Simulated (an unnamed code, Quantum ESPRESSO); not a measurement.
# Screening and band shifts of 1T-PdS2, 1 layer, part 4 of 5

Wanted: polarisability and gap of 1T-PdS2, 1 layer against a perpendicular field.

Quantum ESPRESSO 7.5; plane-wave DFT, LDA, GBRV ultrasoft pseudopotentials; geometry and cross-check by the unnamed code with PAW datasets.

So far. Step 6 (Ground state: field 0.1 V/Å): The dipole goes from 0.0000 to 0.0273 e Å, 0.2729 e Å per V/Å. Step 7 (Electrostatic potential): The slope in the vacuum is 0.100 eV/Å for an applied 0.10 V/Å, as it should be.

### 8. Self-consistent run: field 0.2 V/Å

The input, f2.in:

```
&control
  prefix = 'f2'
  outdir = './out'
  pseudo_dir = './pseudo'
  calculation = 'scf'
  tprnfor = .true.
  tefield = .true.
  dipfield = .true.
/
&system
  ibrav = 0
  nat = 3
  ntyp = 2
  ecutwfc = 40
  ecutrho = 200
  occupations = 'smearing'
  smearing = 'fd'
  degauss = 0.004
  edir = 3
  emaxpos = 0.97
  eopreg = 0.04
  eamp = 0.00388938
/
&electrons
  conv_thr = 1e-09
  mixing_beta = 0.4
  electron_maxstep = 120
  mixing_mode = 'plain'
  startingpot = 'file'
/
ATOMIC_SPECIES
  S   32.0600  s_lda_v1.4.uspp.F.UPF
  Pd  106.4200  pd_lda_v1.4.uspp.F.UPF
CELL_PARAMETERS angstrom
  3.55228067598833 0.00000000000000 0.00000000000000
  -1.77614033799416 3.07636530677845 0.00000000000000
  0.00000000000000 0.00000000000000 19.17826322250000
ATOMIC_POSITIONS crystal
  S   0.666666666667 0.333333333333 0.435302517224
  Pd  -0.000000000000 0.000000000000 0.499999963306
  S   0.333333333333 0.666666666667 0.564697519470
K_POINTS automatic
  12 12 1 0 0 0
```

Launch:

```sh
cp -r out/f0.save out/f2.save
OMP_NUM_THREADS=1 mpirun -n 4 pw.x -nk 4 -in f2.in > f2.out
```

The program printed:

```text
[banner, memory and clock lines left out]
Program PWSCF v.7.5 starts
[...]
number of electrons       =        28.00
     number of Kohn-Sham states=           18
     kinetic-energy cutoff     =      40.0000  Ry
     charge density cutoff     =     200.0000  Ry
[...]
number of k points=    74  Fermi-Dirac smearing, width (Ry)=  0.0040
[...]
Dense  grid:    67327 G-vectors     FFT dimensions: (  32,  32, 180)
[...]
The initial density is read from file :
[...]
negative rho (up, down):  8.237E-02 0.000E+00
[...]
Starting wfcs are   20 randomized atomic wfcs
[...]
negative rho (up, down):  8.237E-02 0.000E+00
[...]
estimated scf accuracy    <       0.05558491 Ry
[...]
negative rho (up, down):  8.237E-02 0.000E+00
[...]
estimated scf accuracy    <       1.04277854 Ry
[...]
negative rho (up, down):  8.235E-02 0.000E+00
[...]
estimated scf accuracy    <       0.00242728 Ry
[...]
negative rho (up, down):  8.236E-02 0.000E+00
[...]
estimated scf accuracy    <       0.00017222 Ry
[...]
negative rho (up, down):  8.236E-02 0.000E+00
[...]
estimated scf accuracy    <       0.00000939 Ry
[...]
negative rho (up, down):  8.237E-02 0.000E+00
[...]
estimated scf accuracy    <       0.00000053 Ry
[...]
negative rho (up, down):  8.237E-02 0.000E+00
[...]
estimated scf accuracy    <       0.00000024 Ry
[...]
negative rho (up, down):  8.237E-02 0.000E+00
[...]
estimated scf accuracy    <       0.00000008 Ry
[...]
negative rho (up, down):  8.237E-02 0.000E+00
[...]
estimated scf accuracy    <          7.6E-09 Ry
[...]
negative rho (up, down):  8.237E-02 0.000E+00
[...]
estimated scf accuracy    <          1.1E-09 Ry
[...]
negative rho (up, down):  8.237E-02 0.000E+00
[...]
Computed dipole along edir(3) :
        Dipole                0.1032 Ry au,          0.2623 Debye
        Dipole field          0.0009 Ry au,
        E field amplitude [Ha a.u.]:  3.8894E-03
        Potential amp.        0.2068 Ry
        Total length         34.7920 bohr
[...]
the Fermi energy is    -1.9370 ev
!    total energy              =    -247.01469061 Ry
     estimated scf accuracy    <          1.0E-10 Ry
     smearing contrib. (-TS)   =      -0.00000033 Ry
     internal energy E=F+TS    =    -247.01469028 Ry
[...]
one-electron contribution =   -1128.43306231 Ry
     hartree contribution      =     567.50105304 Ry
     xc contribution           =     -47.75050192 Ry
     ewald contribution        =     361.66852901 Ry
     electric field correction =      -0.00070811 Ry
     convergence has been achieved in  11 iterations
     negative rho (up, down):  8.237E-02 0.000E+00
[...]
Total force =     0.033243     Total SCF correction =     0.000027
[...]
```

Hardware: 4 MPI ranks of Arm Neoverse V2, shared host.

Read from the output:

* free energy: -3360.8061 eV
* Fermi energy: -1.937 eV
* dipole along the normal: 0.05461 e·Å
* valence top, on the run's zero: -2.552 eV
* conduction bottom, on the run's zero: -1.369 eV

The dipole goes from 0.0000 to 0.0546 e Å, 0.2730 e Å per V/Å.

### 9. Electrostatic potential

The input, f2.pot.in:

```
&inputpp
  prefix = 'f2'
  outdir = './out'
  filplot = 'f2.pot.dat'
  plot_num = 11
/
```

Launch:

```sh
OMP_NUM_THREADS=1 mpirun -n 4 pp.x -in f2.pot.in > f2.pot.out
```

This step gave:

| Property | Result |
| --- | --- |
| slope of the potential above | 0.2000 eV/Å |
| upper vacuum line continued to the top atoms, over the valence top | 6.340 eV |
| slope of the potential below | 0.2000 eV/Å |
| lower vacuum line continued to the bottom atoms, over the valence top | 6.747 eV |

The slope in the vacuum is 0.200 eV/Å for an applied 0.20 V/Å, as it should be.

### 10. Band structure: field 0.2 V/Å

The input, f2.bands.in:

```
&control
  prefix = 'f2.bands'
  outdir = './out'
  pseudo_dir = './pseudo'
  calculation = 'bands'
  tefield = .true.
  dipfield = .true.
/
&system
  ibrav = 0
  nat = 3
  ntyp = 2
  ecutwfc = 40
  ecutrho = 200
  occupations = 'smearing'
  smearing = 'fd'
  degauss = 0.004
  edir = 3
  emaxpos = 0.97
  eopreg = 0.04
  eamp = 0.00388938
  nbnd = 20
/
&electrons
  conv_thr = 1e-07
  mixing_beta = 0.4
  electron_maxstep = 120
  mixing_mode = 'local-TF'
/
ATOMIC_SPECIES
  S   32.0600  s_lda_v1.4.uspp.F.UPF
  Pd  106.4200  pd_lda_v1.4.uspp.F.UPF
CELL_PARAMETERS angstrom
  3.55228067598833 0.00000000000000 0.00000000000000
  -1.77614033799416 3.07636530677845 0.00000000000000
  0.00000000000000 0.00000000000000 19.17826322250000
ATOMIC_POSITIONS crystal
  S   0.666666666667 0.333333333333 0.435302517224
  Pd  -0.000000000000 0.000000000000 0.499999963306
  S   0.333333333333 0.666666666667 0.564697519470
K_POINTS crystal_b
4
  0.0000000000 0.0000000000 0.0000000000 14
  0.5000000000 0.0000000000 0.0000000000 14
  0.3333333333 0.3333333333 0.0000000000 14
  0.0000000000 0.0000000000 0.0000000000 1
```

Launch:

```sh
cp -r out/f2.save out/f2.bands.save
cp out/f2.xml out/f2.bands.xml
OMP_NUM_THREADS=1 mpirun -n 4 pw.x -nk 4 -in f2.bands.in > f2.bands.out
```

The program printed:

```text
[banner, memory and clock lines left out]
Program PWSCF v.7.5 starts
[citation notice left out]

[...]
bravais-lattice index     =            0
     lattice parameter (alat)  =       6.7128  a.u.
     unit-cell volume          =    1414.3310 (a.u.)^3
     number of atoms/cell      =            3
     number of atomic types    =            2
     number of electrons       =        28.00
     number of Kohn-Sham states=           20
     kinetic-energy cutoff     =      40.0000  Ry
     charge density cutoff     =     200.0000  Ry
     Exchange-correlation=  SLA  PZ   NOGX NOGC
                           (   1   1   0   0   0   0   0)

[...]
PseudoPot. # 1 for S  read from file:
     ./pseudo/s_lda_v1.4.uspp.F.UPF
     Pseudo is Ultrasoft + core correction, Zval =  6.0
     Generated by new atomic code, or converted to UPF format
     Using radial grid of  907 points,  6 beta functions with:
                l(1) =   0
                l(2) =   0
                l(3) =   1
                l(4) =   1
                l(5) =   2
                l(6) =   2
     Q(r) pseudized with  8 coefficients,  rinner =    1.300   1.300   1.300
                                                       1.300   1.300

     PseudoPot. # 2 for Pd read from file:
     ./pseudo/pd_lda_v1.4.uspp.F.UPF
     Pseudo is Ultrasoft + core correction, Zval = 16.0
     Generated by new atomic code, or converted to UPF format
     Using radial grid of  887 points,  6 beta functions with:
                l(1) =   0
                l(2) =   0
                l(3) =   1
                l(4) =   1
                l(5) =   2
                l(6) =   2
     Q(r) pseudized with  8 coefficients,  rinner =    1.130   1.130   1.130
                                                       1.130   1.130

     atomic species   valence    mass     pseudopotential
     S                 6.00    32.06000     S ( 1.00)
     Pd               16.00   106.42000     Pd( 1.00)

     No symmetry found

[...]
number of k points=    43  Fermi-Dirac smearing, width (Ry)=  0.0040
[...]
Dense  grid:    67327 G-vectors     FFT dimensions: (  32,  32, 180)

     Smooth grid:    48475 G-vectors     FFT dimensions: (  27,  27, 150)

     The potential is recalculated from file :
     ./out/f2.bands.save/charge-density

     negative rho (up, down):  8.237E-02 0.000E+00

     Adding external electric field

     Computed dipole along edir(3) :
        Dipole                0.1032 Ry au,          0.2623 Debye
        Dipole field          0.0009 Ry au,

        E field amplitude [Ha a.u.]:  3.8894E-03
        Potential amp.        0.2068 Ry
        Total length         34.7920 bohr

     Starting wfcs are   20 randomized atomic wfcs

     Band Structure Calculation
     Davidson diagonalization with overlap

     ethr =  3.57E-10,  avg # of iterations = 65.5

     End of band structure calculation

          k = 0.0000 0.0000 0.0000 (  6037 PWs)   bands (ev):

   -53.2129 -53.2129 -53.1269 -16.0068 -14.1537  -7.7053  -7.7053  -7.4406
    -5.5129  -5.5129  -3.4747  -3.1026  -2.5523  -2.5523  -0.0039  -0.0039
     2.8019   3.4802   3.5786   3.9567

          k = 0.0357 0.0206 0.0000 (  6039 PWs)   bands (ev):

   -53.2131 -53.2129 -53.1268 -15.9928 -14.1548  -7.7063  -7.6969  -7.4268
    -5.5287  -5.5215  -3.5091  -3.0788  -2.5705  -2.5530  -0.0801  -0.0217
     2.8286   3.5193   3.6363   3.9947

[...]
```

Band numbers count within the set of bands kept for display. Electronic bands along the path, in eV, zero at the highest filled level of the SCF mesh; v1 is the highest filled band, c1 the lowest empty one:

```tsv
point	v4	v3	v2	v1	c1	c2	c3	c4
Γ	-0.92	-0.55	0.00	0.00	2.55	2.55	5.35	6.03
halfway	-1.86	-0.66	-0.39	-0.19	1.18	2.22	6.29	6.77
M	-2.41	-1.72	-1.71	-1.26	2.06	2.34	6.05	6.85
halfway	-2.42	-2.30	-1.14	-1.00	1.68	1.92	6.88	7.90
K	-2.60	-2.08	-1.05	-1.04	1.53	1.54	7.64	8.82
halfway	-2.01	-0.86	-0.77	-0.05	1.55	1.60	6.64	7.32
Γ	-0.92	-0.55	0.00	0.00	2.55	2.55	5.35	6.03
```

Upper empty bands that drop with the field can be states of the vacuum, held by the sawtooth; they depend on the cell's width.

Along this path the valence top lies at Γ and the conduction bottom between Γ and M.

### 11. Ground state: field -0.2 V/Å

f3.in, as its differences from the input of step 8:

```diff
@@ -1,3 +1,3 @@
 &control
-  prefix = 'f2'
+  prefix = 'f3'
   outdir = './out'
@@ -21,3 +21,3 @@
   eopreg = 0.04
-  eamp = 0.00388938
+  eamp = -0.00388938
 /
```

Launch:

```sh
cp -r out/f0.save out/f3.save
OMP_NUM_THREADS=1 mpirun -n 4 pw.x -nk 4 -in f3.in > f3.out
```

The program printed:

```text
[banner, memory and clock lines left out]
Program PWSCF v.7.5 starts
[...]
number of electrons       =        28.00
     number of Kohn-Sham states=           18
     kinetic-energy cutoff     =      40.0000  Ry
     charge density cutoff     =     200.0000  Ry
[...]
number of k points=    74  Fermi-Dirac smearing, width (Ry)=  0.0040
[...]
Dense  grid:    67327 G-vectors     FFT dimensions: (  32,  32, 180)
[...]
The initial density is read from file :
[...]
negative rho (up, down):  8.237E-02 0.000E+00
[...]
Starting wfcs are   20 randomized atomic wfcs
[...]
negative rho (up, down):  8.237E-02 0.000E+00
[...]
estimated scf accuracy    <       0.05559687 Ry
[...]
negative rho (up, down):  8.237E-02 0.000E+00
[...]
estimated scf accuracy    <       1.04287297 Ry
[...]
negative rho (up, down):  8.235E-02 0.000E+00
[...]
estimated scf accuracy    <       0.00243142 Ry
[...]
negative rho (up, down):  8.236E-02 0.000E+00
[...]
estimated scf accuracy    <       0.00017258 Ry
[...]
negative rho (up, down):  8.236E-02 0.000E+00
[...]
estimated scf accuracy    <       0.00000946 Ry
[...]
negative rho (up, down):  8.237E-02 0.000E+00
[...]
estimated scf accuracy    <       0.00000055 Ry
[...]
negative rho (up, down):  8.237E-02 0.000E+00
[...]
estimated scf accuracy    <       0.00000027 Ry
[...]
negative rho (up, down):  8.237E-02 0.000E+00
[...]
estimated scf accuracy    <       0.00000010 Ry
[...]
negative rho (up, down):  8.237E-02 0.000E+00
[...]
estimated scf accuracy    <          5.9E-09 Ry
[...]
negative rho (up, down):  8.237E-02 0.000E+00
[...]
Computed dipole along edir(3) :
        Dipole               -0.1031 Ry au,         -0.2621 Debye
        Dipole field         -0.0009 Ry au,
        E field amplitude [Ha a.u.]: -3.8894E-03
        Potential amp.       -0.2069 Ry
        Total length         34.7920 bohr
[...]
the Fermi energy is    -1.9955 ev
!    total energy              =    -247.01469060 Ry
     estimated scf accuracy    <          8.1E-10 Ry
     smearing contrib. (-TS)   =      -0.00000033 Ry
     internal energy E=F+TS    =    -247.01469028 Ry
[...]
one-electron contribution =   -1128.43310651 Ry
     hartree contribution      =     567.50111821 Ry
     xc contribution           =     -47.75052333 Ry
     ewald contribution        =     361.66852901 Ry
     electric field correction =      -0.00070766 Ry
     convergence has been achieved in  10 iterations
     negative rho (up, down):  8.237E-02 0.000E+00
[...]
Total force =     0.033241     Total SCF correction =     0.000122
[...]
```

This step gave:

| Item | Value |
| --- | --- |
| Fermi energy | -1.996 eV |
| dipole along the normal | -0.05457 e·Å |
| valence top, on the run's zero | -2.611 eV |
| conduction bottom, on the run's zero | -1.428 eV |

The dipole goes from 0.0000 to -0.0546 e Å, 0.2728 e Å per V/Å.

### 12. Electrostatic potential

The input, f3.pot.in:

```
&inputpp
  prefix = 'f3'
  outdir = './out'
  filplot = 'f3.pot.dat'
  plot_num = 11
/
```

Launch:

```sh
OMP_NUM_THREADS=1 mpirun -n 4 pp.x -in f3.pot.in > f3.pot.out
```

This step gave:

```
slope of the potential above                                          : -0.2000 eV/Å
upper vacuum line continued to the top atoms, over the valence top    : 6.747 eV
slope of the potential below                                          : -0.2000 eV/Å
lower vacuum line continued to the bottom atoms, over the valence top : 6.340 eV
```

The slope in the vacuum is -0.200 eV/Å for an applied -0.20 V/Å, as it should be.

Each curve counts from the valence top of its own run.

The runs together. The potential energy by z:

```tsv
z (Å)	potential at 0 V/Å (eV)	potential at 0.1 V/Å (eV)	potential at 0.2 V/Å (eV)	potential at -0.2 V/Å (eV)
0	6.54	6.18	5.81	7.28
1	6.54	5.91	5.28	7.81
2	6.54	6.01	5.48	7.61
3	6.54	6.11	5.68	7.41
4	6.54	6.21	5.88	7.21
5	6.54	6.31	6.08	7.01
6	6.51	6.38	6.24	6.78
7	5.89	5.84	5.80	5.99
8	-5.14	-5.15	-5.16	-5.13
9	-5.90	-5.90	-5.90	-5.90
10	-5.74	-5.74	-5.74	-5.74
11	-8.33	-8.33	-8.32	-8.34
12	5.41	5.45	5.49	5.34
13	6.49	6.61	6.73	6.25
14	6.54	6.75	6.97	6.11
15	6.54	6.86	7.17	5.91
16	6.54	6.96	7.37	5.71
17	6.54	7.06	7.57	5.51
18	6.54	7.16	7.77	5.31
19	6.54	6.50	6.46	6.63
```

### 13. Bands along a path: field -0.2 V/Å

f3.bands.in, as its differences from the input of step 10:

```diff
@@ -1,3 +1,3 @@
 &control
-  prefix = 'f2.bands'
+  prefix = 'f3.bands'
   outdir = './out'
@@ -20,3 +20,3 @@
   eopreg = 0.04
-  eamp = 0.00388938
+  eamp = -0.00388938
   nbnd = 20
```

Launch:

```sh
cp -r out/f3.save out/f3.bands.save
cp out/f3.xml out/f3.bands.xml
OMP_NUM_THREADS=1 mpirun -n 4 pw.x -nk 4 -in f3.bands.in > f3.bands.out
```

The program printed:

```text
[banner, memory and clock lines left out]
Program PWSCF v.7.5 starts
[citation notice left out]

[...]
bravais-lattice index     =            0
     lattice parameter (alat)  =       6.7128  a.u.
     unit-cell volume          =    1414.3310 (a.u.)^3
     number of atoms/cell      =            3
     number of atomic types    =            2
     number of electrons       =        28.00
     number of Kohn-Sham states=           20
     kinetic-energy cutoff     =      40.0000  Ry
     charge density cutoff     =     200.0000  Ry
     Exchange-correlation=  SLA  PZ   NOGX NOGC
                           (   1   1   0   0   0   0   0)

[...]
PseudoPot. # 1 for S  read from file:
     ./pseudo/s_lda_v1.4.uspp.F.UPF
     Pseudo is Ultrasoft + core correction, Zval =  6.0
     Generated by new atomic code, or converted to UPF format
     Using radial grid of  907 points,  6 beta functions with:
                l(1) =   0
                l(2) =   0
                l(3) =   1
                l(4) =   1
                l(5) =   2
                l(6) =   2
     Q(r) pseudized with  8 coefficients,  rinner =    1.300   1.300   1.300
                                                       1.300   1.300

     PseudoPot. # 2 for Pd read from file:
     ./pseudo/pd_lda_v1.4.uspp.F.UPF
     Pseudo is Ultrasoft + core correction, Zval = 16.0
     Generated by new atomic code, or converted to UPF format
     Using radial grid of  887 points,  6 beta functions with:
                l(1) =   0
                l(2) =   0
                l(3) =   1
                l(4) =   1
                l(5) =   2
                l(6) =   2
     Q(r) pseudized with  8 coefficients,  rinner =    1.130   1.130   1.130
                                                       1.130   1.130

     atomic species   valence    mass     pseudopotential
     S                 6.00    32.06000     S ( 1.00)
     Pd               16.00   106.42000     Pd( 1.00)

     No symmetry found

[...]
number of k points=    43  Fermi-Dirac smearing, width (Ry)=  0.0040
[...]
Dense  grid:    67327 G-vectors     FFT dimensions: (  32,  32, 180)

     Smooth grid:    48475 G-vectors     FFT dimensions: (  27,  27, 150)

     The potential is recalculated from file :
     ./out/f3.bands.save/charge-density

     negative rho (up, down):  8.237E-02 0.000E+00

     Adding external electric field

     Computed dipole along edir(3) :
        Dipole               -0.1031 Ry au,         -0.2621 Debye
        Dipole field         -0.0009 Ry au,

        E field amplitude [Ha a.u.]: -3.8894E-03
        Potential amp.       -0.2069 Ry
        Total length         34.7920 bohr

     Starting wfcs are   20 randomized atomic wfcs

     Band Structure Calculation
     Davidson diagonalization with overlap

     ethr =  3.57E-10,  avg # of iterations = 65.3

     End of band structure calculation

          k = 0.0000 0.0000 0.0000 (  6037 PWs)   bands (ev):

   -53.2713 -53.2713 -53.1853 -16.0656 -14.2124  -7.7639  -7.7639  -7.4992
    -5.5715  -5.5715  -3.5333  -3.1614  -2.6111  -2.6111  -0.0625  -0.0625
     2.7621   3.4447   3.5770   3.9606

          k = 0.0357 0.0206 0.0000 (  6039 PWs)   bands (ev):

   -53.2715 -53.2714 -53.1853 -16.0515 -14.2135  -7.7650  -7.7555  -7.4855
    -5.5872  -5.5801  -3.5677  -3.1375  -2.6292  -2.6117  -0.1387  -0.0804
     2.7894   3.4907   3.6332   3.9928

[...]
```

Band numbers count within the set of bands kept for display. The electronic bands at the labelled points (eV, zero at the highest filled level of the SCF mesh; v1 is the highest filled band, c1 the lowest empty one):

```tsv
point	v4	v3	v2	v1	c1	c2	c3	c4
Γ	-0.92	-0.55	0.00	0.00	2.55	2.55	5.37	6.06
halfway	-1.86	-0.66	-0.39	-0.19	1.18	2.22	6.30	6.80
M	-2.41	-1.72	-1.71	-1.27	2.06	2.34	6.05	6.85
halfway	-2.42	-2.30	-1.14	-1.00	1.68	1.92	6.88	7.90
K	-2.60	-2.08	-1.05	-1.04	1.53	1.54	7.64	8.82
halfway	-2.01	-0.86	-0.77	-0.05	1.55	1.60	6.66	7.34
Γ	-0.92	-0.55	0.00	0.00	2.55	2.55	5.37	6.06
```

Upper empty bands that drop with the field can be states of the vacuum, held by the sawtooth; they depend on the cell's width.

Along this path the valence top lies at Γ and the conduction bottom between Γ and M.

(Continued in part 5 of 5.)

[Logs are printed without paths, hosts, clocks, repeated set-up lines and the standing remarks that a program may print on its own settings, such as how far it seeks lower states.]

[Hosts, paths, dates, database ids (printed as entryN), source tags and the programs' standing remarks are cut or masked in the printed files.]

[Maps of the electrostatic potential energy from the unnamed code leave out the sawtooth potential of an applied field or a dipole correction, so their vacuum need not be flat; planar profiles and work functions include it.]
